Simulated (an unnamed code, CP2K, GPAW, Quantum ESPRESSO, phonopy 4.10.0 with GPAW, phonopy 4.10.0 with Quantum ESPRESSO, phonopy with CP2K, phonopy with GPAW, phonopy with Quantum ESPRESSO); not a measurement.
# TlH3Pb (Pm-3m): modes at Γ in several programs

Aim: the zone-centre modes of TlH3Pb (Pm-3m) from the forces on displaced atoms, in more than one program.

Main program and level: Quantum ESPRESSO 7.5; DFT LDA, plane waves, GBRV ultrasoft pseudopotentials (first level).

Report form: the programs' logs are mostly left out.

The structure was built from a prototype and need not be the compound's stable phase.

### 1. Set-up

It takes space group Pm-3m (No. 221, cubic). The conventional cell has a = 4.978 Å, b = 4.978 Å, c = 4.978 Å, α = 90.00°, β = 90.00°, γ = 90.00°. Nearest to Tl lie 12 H at 3.52 Å. Pb has 6 H at 2.49 Å nearest. H has 2 Pb at 2.49 Å nearest. Farther neighbours are not listed.

As a file:

```cif
data_structure
_symmetry_space_group_name_H-M 'P 1'
_symmetry_Int_Tables_number 1
_cell_length_a 4.9784
_cell_length_b 4.9784
_cell_length_c 4.9784
_cell_angle_alpha 90.000
_cell_angle_beta 90.000
_cell_angle_gamma 90.000
_cell_volume 123.39
loop_
_atom_site_label
_atom_site_type_symbol
_atom_site_fract_x
_atom_site_fract_y
_atom_site_fract_z
_atom_site_occupancy
Tl1 Tl 0.00000 0.00000 0.00000 1
Pb2 Pb 0.50000 0.50000 0.50000 1
H3 H 0.50000 0.50000 0.00000 1
H4 H 0.50000 0.00000 0.50000 1
H5 H 0.00000 0.50000 0.50000 1
```

### 2. A probe with smearing

A cheap run with smearing and empty bands tells whether the crystal has a gap, which sets the smearing width and the k meshes later on.

This step: DFT LDA, scalar-relativistic, plane waves, PAW; PAW set soft_1 (unnamed code).

Input file input.yaml:

```yaml
crystal:
  lattice:
    - [4.9784, 0.0, 0.0]
    - [0.0, 4.9784, 0.0]
    - [0.0, 0.0, 4.9784]
  atoms:
    - { symbol: Tl, position: [0.0, 0.0, 0.0] }
    - { symbol: Pb, position: [0.5, 0.5, 0.5] }
    - { symbol: H, position: [0.5, 0.5, 0.0] }
    - { symbol: H, position: [0.5, 0.0, 0.5] }
    - { symbol: H, position: [0.0, 0.5, 0.5] }
kpoints:
  mp_grid: { grid: [4, 4, 4] }
hamiltonian:
  xc: lda
  pseudopotentials: { kind: paw, paw: { folder: soft_1 }, xc_functional: pbe }
scf:
  occupations: { method: gaussian, width: 0.1 }
output:
  forces: true
  stress: true
  eigenvalues: true
```

Run with:

```
dft run input.yaml --threads 4 --pin off --max-ram 9216MiB --backend cpu --events-out ev --progress --plain --runs-dir out
```

Run time: 0.89 s. Hardware: 4 threads of Intel Xeon at 2.70GHz, shared host; peak memory 0.38 GiB; 2.3 s of CPU time.

Worked out from the results:

* pressure: -5.894 GPa
* volume per atom: 24.68 Å³
* gap on the k-mesh: 0 eV

No gap opens on this mesh, so smearing is kept; the start stands at -5.9 GPa.

### 3. The level's own cell, Quantum ESPRESSO LDA

A level has its own equilibrium cell, which is sought here; levels that aren't relaxed below take the first one's cell. Plane waves with GBRV ultrasoft potentials: the basis doesn't move with the atoms and converges with the cutoff.

This step: DFT LDA, plane waves, GBRV ultrasoft pseudopotentials (Quantum ESPRESSO 7.5).

Input file relax.py:

```python
import os
import numpy as np
from ase.io import read, write
from ase.calculators.espresso import Espresso, EspressoProfile
from ase.constraints import FixSymmetry
from ase.optimize import BFGS
from ase.filters import FrechetCellFilter

def calculator(label):
    return Espresso(profile=EspressoProfile(command='mpirun -n 4 pw.x -nk 4', pseudo_dir=os.path.abspath('pseudo')), directory=label,
                    pseudopotentials={'Tl': 'Tl.upf', 'Pb': 'Pb.upf', 'H': 'H.upf'}, kpts=(8, 8, 8),
                    input_data=dict(ecutwfc=54.0, ecutrho=324.0, occupations='smearing', smearing='fd', degauss=0.00735, conv_thr=1e-10,
                                    mixing_beta=0.7, electron_maxstep=200, tprnfor=True, tstress=True, disk_io='none'))

atoms = read('POSCAR')
atoms.set_constraint(FixSymmetry(atoms, symprec=1e-3))
atoms.calc = calculator('relax')
opt = BFGS(FrechetCellFilter(atoms), trajectory='relax.traj')
if not opt.run(fmax=0.002, steps=80):
    raise RuntimeError('relaxation not converged')
print('cell', atoms.cell.cellpar().round(4), 'volume per atom', round(atoms.get_volume() / len(atoms), 4))
```

Input file POSCAR:

```
Tl Pb H 
 1.0000000000000000
     4.9783999999999997    0.0000000000000000    0.0000000000000000
     0.0000000000000000    4.9783999999999997    0.0000000000000000
     0.0000000000000000    0.0000000000000000    4.9783999999999997
 Tl  Pb  H  
   1   1   3
Direct
  0.0000000000000000  0.0000000000000000  0.0000000000000000
  0.5000000000000000  0.5000000000000000  0.5000000000000000
  0.5000000000000000  0.5000000000000000  0.0000000000000000
  0.5000000000000000  0.0000000000000000  0.5000000000000000
  0.0000000000000000  0.5000000000000000  0.5000000000000000
```

Run with:

```
python relax.py
```

Hardware: 4 MPI ranks.

The steps of the relaxation:

| step | energy less that of the first step (eV) | volume (Å³) |
| --- | --- | --- |
| 1 | 0.0000 | 123.39 |
| 2 | -0.0421 | 122.33 |
| 3 | -0.5782 | 108.50 |
| 4 | -0.9927 | 96.23 |
| 5 | -1.2535 | 85.35 |
| 6 | -1.3051 | 75.70 |
| 7 | -1.3153 | 78.18 |
| 8 | -1.3151 | 78.00 |

| cell as run | before | after | change |
| --- | --- | --- | --- |
| a (Å) | 4.978 | 4.273 | -14.2 % |
| b (Å) | 4.978 | 4.273 | -14.2 % |
| c (Å) | 4.978 | 4.273 | -14.2 % |
| volume (Å³/atom) | 24.68 | 15.60 | -36.8 % |

The relaxed structure:

```
Tl Pb H
1.0
     4.27263    0.00000    0.00000
     0.00000    4.27263    0.00000
     0.00000    0.00000    4.27263
Tl Pb H
1 1 3
Direct
  0.00000 0.00000 0.00000
  0.50000 0.50000 0.50000
  0.50000 0.50000 0.00000
  0.50000 0.00000 0.50000
  0.00000 0.50000 0.50000
```

Numbers from this step:

* volume per atom: 15.60 Å³

The cutoff is raised for this step, since the stress converges more slowly than the forces and a low one would shrink the cell.

### 4. Displaced cells, Quantum ESPRESSO LDA (own cell)

At the zone centre all cells move alike, so single atoms of the unit cell are moved, by 0.01 Å along the few directions that symmetry leaves unlike.

Input file forces.py:

```python
import os
import numpy as np
from ase.io import read, write
from ase.calculators.espresso import Espresso, EspressoProfile
from glob import glob

def calculator(label):
    return Espresso(profile=EspressoProfile(command='mpirun -n 4 pw.x -nk 4', pseudo_dir=os.path.abspath('pseudo')), directory=label,
                    pseudopotentials={'Tl': 'Tl.upf', 'Pb': 'Pb.upf', 'H': 'H.upf'}, kpts=(8, 8, 8),
                    input_data=dict(ecutwfc=40.0, ecutrho=240.0, occupations='smearing', smearing='fd', degauss=0.00735, conv_thr=1e-10,
                                    mixing_beta=0.7, electron_maxstep=200, tprnfor=True, tstress=False, disk_io='none'))

forces = []
for name in sorted(glob('POSCAR-*')):
    atoms = read(name, format='vasp')
    atoms.calc = calculator(name.replace('POSCAR', 'disp'))
    forces.append(atoms.get_forces())
    print(name, 'energy', round(atoms.get_potential_energy(), 6), 'eV  largest force', round(float(abs(forces[-1]).max()), 5), 'eV/A', flush=True)
np.save('forces.npy', np.array(forces))
```

Input file POSCAR:

```
Tl Pb H 
 1.0000000000000000
     4.2726326000000014    0.0000000000000000    0.0000000000000000
     0.0000000000000000    4.2726326000000014    0.0000000000000000
     0.0000000000000000    0.0000000000000000    4.2726326000000014
 Tl  Pb  H  
   1   1   3
Direct
  0.0000000000000000  0.0000000000000000  0.0000000000000000
  0.5000000000000000  0.5000000000000000  0.5000000000000000
  0.5000000000000000  0.5000000000000000  0.0000000000000000
  0.5000000000000000  0.0000000000000000  0.5000000000000000
  0.0000000000000000  0.5000000000000000  0.5000000000000000
```

Input file displace.py:

```python
import phonopy
from phonopy.interface.calculator import read_crystal_structure, write_supercells_with_displacements

cell, info = read_crystal_structure('POSCAR', interface_mode='vasp')
ph = phonopy.Phonopy(cell, supercell_matrix=[1, 1, 1], primitive_matrix='P')
ph.generate_displacements(distance=0.01)
write_supercells_with_displacements('vasp', ph.supercell, ph.supercells_with_displacements)
ph.save('phonopy_disp.yaml')
print(len(ph.supercells_with_displacements), 'displaced supercells of', len(ph.supercell), 'atoms')
```

Run with:

```
python displace.py
python forces.py
```

The largest force components lie between 0.0032 and 0.022 eV/Å; forces this small want a tight SCF. The forces are taken at 40 Ry, well under the cutoff of the relaxation, so they carry a larger basis error.

### 5. From forces to phonons, Quantum ESPRESSO LDA (own cell)

Forces over shifts give the constants, symmetry fills in the rest, and the drift of the forces is removed so that the acoustic modes vanish at Γ.

Input file phonons.py:

```python
import numpy as np
import phonopy

ph = phonopy.load('phonopy_disp.yaml', produce_fc=False, is_nac=False)
f = np.load('forces.npy')
ph.forces = f - f.mean(axis=1, keepdims=True)
ph.produce_force_constants()
ph.symmetrize_force_constants()
ph.run_qpoints([[0, 0, 0]])
print('THz', np.round(ph.qpoints.frequencies[0], 3))
ph.set_irreps([0, 0, 0], degeneracy_tolerance=0.05)
ph.show_irreps()
```

Run with:

```
python phonons.py
```

Worked out from the results:

| Quantity | Value |
| --- | --- |
| highest optical zone-centre mode (no LO-TO term) | 254.4 cm⁻¹ |
| lowest optical zone-centre mode | -156.8 cm⁻¹ |

No LO-TO term; unit eigenvectors of the mass-weighted matrix. Modes at Γ, with each element's share of the kinetic energy (negative means imaginary):

```csv
mode,frequency (cm⁻¹),symmetry,Tl %,Pb %,H %
1,-156.8,T1u,5,4,91
2,-156.8,T1u,5,4,91
3,-156.8,T1u,5,4,91
4,0.0,T1u,49,50,1
5,0.0,T1u,49,50,1
6,0.0,T1u,49,50,1
7,64.4,T1u,45,43,12
8,64.4,T1u,45,43,12
9,64.4,T1u,45,43,12
10,241.7,T2u,0,0,100
11,241.7,T2u,0,0,100
12,241.7,T2u,0,0,100
13,254.4,T1u,0,3,96
14,254.4,T1u,0,3,96
15,254.4,T1u,0,3,96
```

Displacements in mode 3 (-156.8 cm⁻¹), the largest set to 1:
```
Tl1  0.00  0.00  0.03
Pb2  0.00  0.00 -0.02
H3   0.00  0.05  1.00
H4   0.00 -0.05 -0.89
H5   0.00  0.05 -0.89
```

Displacements in mode 14 (254.4 cm⁻¹), the largest set to 1:
```
Tl1  0.00  0.00  0.01
Pb2  0.00  0.00 -0.02
H3   0.00 -0.08  1.00
H4   0.00 -0.13  0.63
H5   0.00 -0.08  0.63
```

The lowest optical mode at Γ is imaginary, 157i cm⁻¹.

### 6. Relaxing the cell, GPAW LDA

A level has its own equilibrium cell, which is sought here; levels that aren't relaxed below take the first one's cell. Plane waves don't move with the atoms and converge with the cutoff; the PAW setups add fixed atomic parts.

This step: DFT LDA, scalar-relativistic, plane waves, GPAW PAW setups (GPAW 26.7.0).

Input file relax.py:

```python
import os
import numpy as np
from ase.io import read, write
from gpaw import GPAW, PW, FermiDirac
from ase.constraints import FixSymmetry
from ase.optimize import BFGS
from ase.filters import FrechetCellFilter

def calculator(label):
    return GPAW(mode=PW(850), xc='LDA', kpts={'size': (8, 8, 8), 'gamma': True}, occupations=FermiDirac(0.1),
                convergence={'forces': 1e-4, 'density': 1e-7}, maxiter=200, txt=label + '.txt')

atoms = read('POSCAR')
atoms.set_constraint(FixSymmetry(atoms, symprec=1e-3))
atoms.calc = calculator('relax')
opt = BFGS(FrechetCellFilter(atoms), trajectory='relax.traj')
if not opt.run(fmax=0.002, steps=80):
    raise RuntimeError('relaxation not converged')
print('cell', atoms.cell.cellpar().round(4), 'volume per atom', round(atoms.get_volume() / len(atoms), 4))
```

POSCAR is that of step 4.

Run with:

```
mpirun -n 4 gpaw python relax.py
```

Little changed from the start: no atom moved by 0.005 Å and no cell edge by 0.1 %.

Numbers from this step:

```yaml
volume_per_atom: 15.56 Å³
```

Its volume is 0.3 % below that of the first level. The cutoff is raised for this step, since the stress converges more slowly than the forces and a low one would shrink the cell.

### 7. Displaced cells, GPAW LDA (own cell)

Input file forces.py:

```python
import os
import numpy as np
from ase.io import read, write
from gpaw import GPAW, PW, FermiDirac
from glob import glob
from ase.parallel import parprint, world

def calculator(label):
    return GPAW(mode=PW(650), xc='LDA', kpts={'size': (8, 8, 8), 'gamma': True}, occupations=FermiDirac(0.1),
                convergence={'forces': 1e-4, 'density': 1e-7}, maxiter=200, txt=label + '.txt')

forces = []
for name in sorted(glob('POSCAR-*')):
    atoms = read(name, format='vasp')
    atoms.calc = calculator(name.replace('POSCAR', 'disp'))
    forces.append(atoms.get_forces())
    parprint(name, 'energy', round(atoms.get_potential_energy(), 6), 'eV  largest force', round(float(abs(forces[-1]).max()), 5), 'eV/A', flush=True)
if world.rank == 0:
    np.save('forces.npy', np.array(forces))
```

Input file POSCAR:

```
Tl Pb H 
 1.0000000000000000
     4.2690397999999972    0.0000000000000000    0.0000000000000000
     0.0000000000000000    4.2690397999999972    0.0000000000000000
     0.0000000000000000    0.0000000000000000    4.2690397999999972
 Tl  Pb  H  
   1   1   3
Direct
  0.0000000000000000  0.0000000000000000  0.0000000000000000
  0.5000000000000000  0.5000000000000000  0.5000000000000000
  0.5000000000000000  0.5000000000000000  0.0000000000000000
  0.5000000000000000  0.0000000000000000  0.5000000000000000
  0.0000000000000000  0.5000000000000000  0.5000000000000000
```

displace.py is that of step 4.

Run with:

```
python displace.py
mpirun -n 4 gpaw python forces.py
```

Worked out from the results:

```yaml
net_force_left_over_by_displaced_cell: 0, 0, 0 eV/Å
```

The largest force components lie between 0.0031 and 0.021 eV/Å; forces this small want a tight SCF. The forces are taken at 650 eV, well under the cutoff of the relaxation, so they carry a larger basis error.

### 8. From forces to phonons, GPAW LDA (own cell)

phonons.py is that of step 5.

Run with:

```
python phonons.py
```

Numbers from this step:

```yaml
highest_optical_zone_centre_mode_no_lo_to_term: 244.7 cm⁻¹
lowest_optical_zone_centre_mode: -186.4 cm⁻¹
```

No LO-TO term; unit eigenvectors of the mass-weighted matrix. The modes at Γ (shares of kinetic energy by element, %) (negative means imaginary):

| mode | frequency (cm⁻¹) | symmetry | Tl % | Pb % | H % |
| --- | --- | --- | --- | --- | --- |
| 1 | -186.4 | T1u | 2 | 2 | 96 |
| 2 | -186.4 | T1u | 2 | 2 | 96 |
| 3 | -186.4 | T1u | 2 | 2 | 96 |
| 4 | 0.0 | T1u | 49 | 50 | 1 |
| 5 | 0.0 | T1u | 49 | 50 | 1 |
| 6 | 0.0 | T1u | 49 | 50 | 1 |
| 7 | 44.9 | T1u | 47 | 43 | 9 |
| 8 | 44.9 | T1u | 47 | 43 | 9 |
| 9 | 44.9 | T1u | 47 | 43 | 9 |
| 10 | 226.0 | T1u | 1 | 5 | 94 |
| 11 | 226.0 | T1u | 1 | 5 | 94 |
| 12 | 226.0 | T1u | 1 | 5 | 94 |
| 13 | 244.7 | T2u | 0 | 0 | 100 |
| 14 | 244.7 | T2u | 0 | 0 | 100 |
| 15 | 244.7 | T2u | 0 | 0 | 100 |

Displacements in mode 2 (-186.4 cm⁻¹), the largest set to 1:
```
Tl1  0.00  0.00  0.01
Pb2  0.00  0.00 -0.01
H3   0.00 -0.14  1.00
H4   0.00  0.24 -0.59
H5   0.00 -0.14 -0.59
```

Displacements in mode 8 (44.9 cm⁻¹), the largest set to 1:
```
Tl1  0.00  0.06  0.16
Pb2  0.00 -0.05 -0.15
H3   0.00 -0.05 -1.00
H4   0.00 -0.35 -0.14
H5   0.00 -0.05 -0.14
```

The highest optical mode goes from 254 cm⁻¹ in the first level to 245 cm⁻¹, in a cell 0.3 % smaller.

### 9. The two compared: Quantum ESPRESSO LDA GBRV ultrasoft 40 (own cell) and GPAW LDA 650 (own cell)

Both runs label their modes, so like is set beside like.

Numbers from this step:

- root-mean-square difference: 22.8 cm⁻¹
- largest difference: 29.67 cm⁻¹

Optical modes, paired by symmetry label. Frequencies side by side, by row:

```
q (reciprocal lattice)  mode  Quantum ESPRESSO LDA GBRV ultrasoft 40 (own cell) (cm⁻¹)  GPAW LDA 650 (own cell) (cm⁻¹)
                 0 0 0     1                                                    -156.8                          -186.4
                 0 0 0     2                                                    -156.8                          -186.4
                 0 0 0     3                                                    -156.8                          -186.4
                 0 0 0     7                                                      64.4                           44.91
                 0 0 0     8                                                      64.4                           44.91
                 0 0 0     9                                                      64.4                           44.91
                 0 0 0    10                                                     241.7                           244.7
                 0 0 0    11                                                     241.7                           244.7
                 0 0 0    12                                                     241.7                           244.7
                 0 0 0    13                                                     254.4                             226
                 0 0 0    14                                                     254.4                             226
                 0 0 0    15                                                     254.4                             226
```

The largest difference on the solved modes is 29.7 cm⁻¹, 12 % of the first level's highest frequency, on a mode that goes from 157i to 186i cm⁻¹.

### 10. Relaxing the cell, CP2K LDA DZVP-MOLOPT-SR-GTH

A level has its own equilibrium cell, which is sought here; levels that aren't relaxed below take the first one's cell. Gaussian orbitals (DZVP-MOLOPT-SR-GTH) carry the states and a plane-wave grid the density; both limit the forces.

This step: DFT LDA, Gaussian and plane waves, DZVP-MOLOPT-SR-GTH basis, GTH pseudopotentials (CP2K 2026.2).

Input file relax.py:

```python
import os
import numpy as np
from ase.io import read, write
from ase.units import Rydberg
from ase.calculators.cp2k import CP2K
from ase.constraints import FixSymmetry
from ase.optimize import BFGS
from ase.filters import FrechetCellFilter

INP = '''&FORCE_EVAL
 &DFT
  &XC
   &XC_FUNCTIONAL PADE
   &END
  &END
  &MGRID
   REL_CUTOFF 60
  &END
  &QS
   EPS_DEFAULT 1E-12
  &END
  &KPOINTS
   SCHEME MONKHORST-PACK 8 8 8
   GAMMA_CENTERED T
  &END
  &SCF
   EPS_SCF 2E-8
   SCF_GUESS ATOMIC
   ADDED_MOS 10
   &DIAGONALIZATION
   &END
   &MIXING
    METHOD BROYDEN_MIXING
    ALPHA 0.2
    NBUFFER 10
   &END
   &SMEAR
    METHOD FERMI_DIRAC
    ELECTRONIC_TEMPERATURE 1160
   &END
  &END
 &END
&END'''

def calculator(label):
    return CP2K(command='mpirun -n 4 cp2k.psmp -s', label=label, xc=None, basis_set='DZVP-MOLOPT-SR-GTH', basis_set_file='BASIS_MOLOPT',
                potential_file='GTH_POTENTIALS', pseudo_potential='GTH-PADE', cutoff=800 * Rydberg, max_scf=200,
                stress_tensor=True, print_level='MEDIUM', inp=INP)

atoms = read('POSCAR')
atoms.set_constraint(FixSymmetry(atoms, symprec=1e-3))
atoms.calc = calculator('relax')
opt = BFGS(FrechetCellFilter(atoms), trajectory='relax.traj')
if not opt.run(fmax=0.002, steps=80):
    raise RuntimeError('relaxation not converged')
print('cell', atoms.cell.cellpar().round(4), 'volume per atom', round(atoms.get_volume() / len(atoms), 4))
```

Input file POSCAR:

```
Tl Pb H 
 1.0000000000000000
     4.2726326000000014    0.0000000000000000    0.0000000000000000
     0.0000000000000000    4.2726326000000014    0.0000000000000000
     0.0000000000000000    0.0000000000000000    4.2726326000000014
 Tl  Pb  H  
   1   1   3
Direct
  0.0000000000000000  0.0000000000000000  0.0000000000000000
  0.5000000000000000  0.5000000000000000  0.5000000000000000
  0.5000000000000000  0.5000000000000000  0.0000000000000000
  0.5000000000000000  0.0000000000000000  0.5000000000000000
  0.0000000000000000  0.5000000000000000  0.5000000000000000
```

Run with:

```
python relax.py
```

Step by step:

```
step  energy less that of the first step (eV)  volume (Å³)
   1                                   0.0000        78.00
   2                                  -0.0002        77.95
   3                                  -0.0038        76.40
```

```
conventional cell, symmetrised  before  after  change
                         a (Å)   4.273  4.243  -0.7 %
                         b (Å)   4.273  4.243  -0.7 %
                         c (Å)   4.273  4.243  -0.7 %
              volume (Å³/atom)   15.60  15.28  -2.1 %
```

Final coordinates:

```cif
data_structure
_symmetry_space_group_name_H-M 'P 1'
_symmetry_Int_Tables_number 1
_cell_length_a 4.2432
_cell_length_b 4.2432
_cell_length_c 4.2432
_cell_angle_alpha 90.000
_cell_angle_beta 90.000
_cell_angle_gamma 90.000
_cell_volume 76.40
loop_
_atom_site_label
_atom_site_type_symbol
_atom_site_fract_x
_atom_site_fract_y
_atom_site_fract_z
_atom_site_occupancy
Tl1 Tl 0.00000 0.00000 0.00000 1
Pb2 Pb 0.50000 0.50000 0.50000 1
H3 H 0.50000 0.50000 0.00000 1
H4 H 0.50000 0.00000 0.50000 1
H5 H 0.00000 0.50000 0.50000 1
```

Worked out from the results:

* volume per atom: 15.28 Å³

Its volume is 2.1 % below that of the first level.

[end of part 1 of 2]

[Host names and launcher messages were left out of these logs when they were recorded.]

[Logs are printed without paths, hosts, clocks, repeated set-up lines and the standing remarks that a program may print on its own settings, such as how far it seeks lower states.]

[Hosts, paths, dates, database ids (printed as entryN), source tags and the programs' standing remarks are cut or masked in the printed files.]
